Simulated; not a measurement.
# How bare Al-Cu alloy nanowire along [110] changes with size parameter of the section

How do forces and cost change as the structure grows and the share of atoms at its surface or edge shifts?

Computed with an electronic-structure code: Kohn-Sham DFT, PBE, PAW (set soft_2). Every run is a single point, with the atoms held where the recipe put them (cutoff of the plane-wave runs 420 eV, fermi-dirac smearing of 0.1 eV).

First member: hexagon section of size parameter 4.53 Å cut from fcc Al (a = 4.05 Å) along [110], 2 periods, 9 Å of vacuum, 13 atoms Cu at random; minimised with a classical potential (one cell length free).

Last member: hexagon section of size parameter 9.53 Å cut from fcc Al (a = 4.05 Å) along [110], 2 periods, 9 Å of vacuum, 55 atoms Cu at random; minimised with a classical potential (one cell length free).

The members:

| size parameter of the section (Å) | reduced formula | atoms | valence electrons | k-mesh | basis |
| --- | --- | --- | --- | --- | --- |
| 4.53 | AlCu | 26 | 286 | 1×1×4 | plane waves |
| 5.53 | AlCu | 38 | 418 | 1×1×4 | plane waves |
| 6.53 | AlCu | 46 | 506 | 1×1×4 | plane waves |
| 8.03 | AlCu | 74 | 814 | 1×1×4 | plane waves |
| 9.53 | AlCu | 110 | 1210 | 1×1×4 | support functions |

The input of the first member, without its atom lines; other members have their own cell and atoms, and may differ in mesh, basis and outputs:

```yaml
crystal:
  lattice:
    - [17.1, 0.0, 0.0]
    - [0.0, 14.72756, 0.0]
    - [0.0, 0.0, 5.16237]
  atoms:
    [... 26 lines ...]
kpoints:
  mp_grid: { grid: [1, 1, 4] }
hamiltonian:
  xc: pbe
scf:
  occupations: { method: fermi_dirac, width: 0.1 }
output:
  forces: true
  populations: intrinsic
  dos:
    method: { smearing: { sigma: 0.08 } }
    de: 0.1
    projected: { site_lists: { Al: [Al], Cu: [Cu] } }
  eigenvalues: true
  write_density: true
  write_potential: true
  volumetric_format: npy
```

Results:

| size parameter of the section (Å) | r.m.s. force (eV/Å) |
| --- | --- |
| 4.53 | 0.218 |
| 5.53 | 0.200 |
| 6.53 | 0.226 |
| 8.03 | 0.211 |
| 9.53 | 0.226 |

Bonds in each cell, which the recipe sets and DFT didn't move; cutoffs follow each cell's own g(r) within set bounds (mean length in Å, and neighbours of the second kind about the first):

| size parameter of the section (Å) | Al-Cu length | Al-Cu count | Cu-Cu length | Cu-Cu count |
| --- | --- | --- | --- | --- |
| 4.53 | 2.644 | 4.31 | 2.580 | 4.62 |
| 5.53 | 2.667 | 4.58 | 2.603 | 4.95 |
| 6.53 | 2.669 | 4.57 | 2.611 | 5.48 |
| 8.03 | 2.684 | 5.30 | 2.620 | 4.70 |
| 9.53 | 2.690 | 5.34 | 2.637 | 5.38 |

Cost on 8 threads of AMD EPYC 9R45, shared host:

| size parameter of the section (Å) | atoms | basis | k-mesh | SCF cycles | time | host memory (GiB) | Δ force from the first basis (meV/Å) |
| --- | --- | --- | --- | --- | --- | --- | --- |
| 4.53 | 26 | plane waves | 1×1×4 | 11 | 8 s | 2.7 | - |
| 4.53 | 26 | support functions | 1×1×4 | 14 | 18 s | 2.4 | 0.86 |
| 5.53 | 38 | plane waves | 1×1×4 | 11 | 16 s | 4.8 | - |
| 5.53 | 38 | support functions | 1×1×4 | 15 | 24 s | 3.0 | 0.88 |
| 6.53 | 46 | plane waves | 1×1×4 | 12 | 26 s | 6.9 | - |
| 6.53 | 46 | support functions | 1×1×4 | 17 | 29 s | 3.3 | 0.98 |
| 8.03 | 74 | plane waves | 1×1×4 | 12 | 67 s | 7.8 | - |
| 8.03 | 74 | support functions | 1×1×4 | 17 | 41 s | 4.5 | 0.71 |
| 9.53 | 110 | support functions | 1×1×4 | 17 | 73 s | 6.4 | - |

Times include the outputs that each run asked for, on hosts shared with other jobs.

**Reading.** Support functions take 2.2 times the wall time of plane waves at 26 atoms and 0.61 times at 74 (the times hold unlike extra outputs; shared hosts, so rough; some runs shed caches under their memory cap, which slows them).

Caveats: Beside vacuum, support functions can miss their usual error bounds without a warning.

[Logs are printed without paths, hosts, clocks, repeated set-up lines and the standing remarks that a program may print on its own settings, such as how far it seeks lower states.]

[Hosts, paths, dates, database ids (printed as entryN), source tags and the programs' standing remarks are cut or masked in the printed files.]
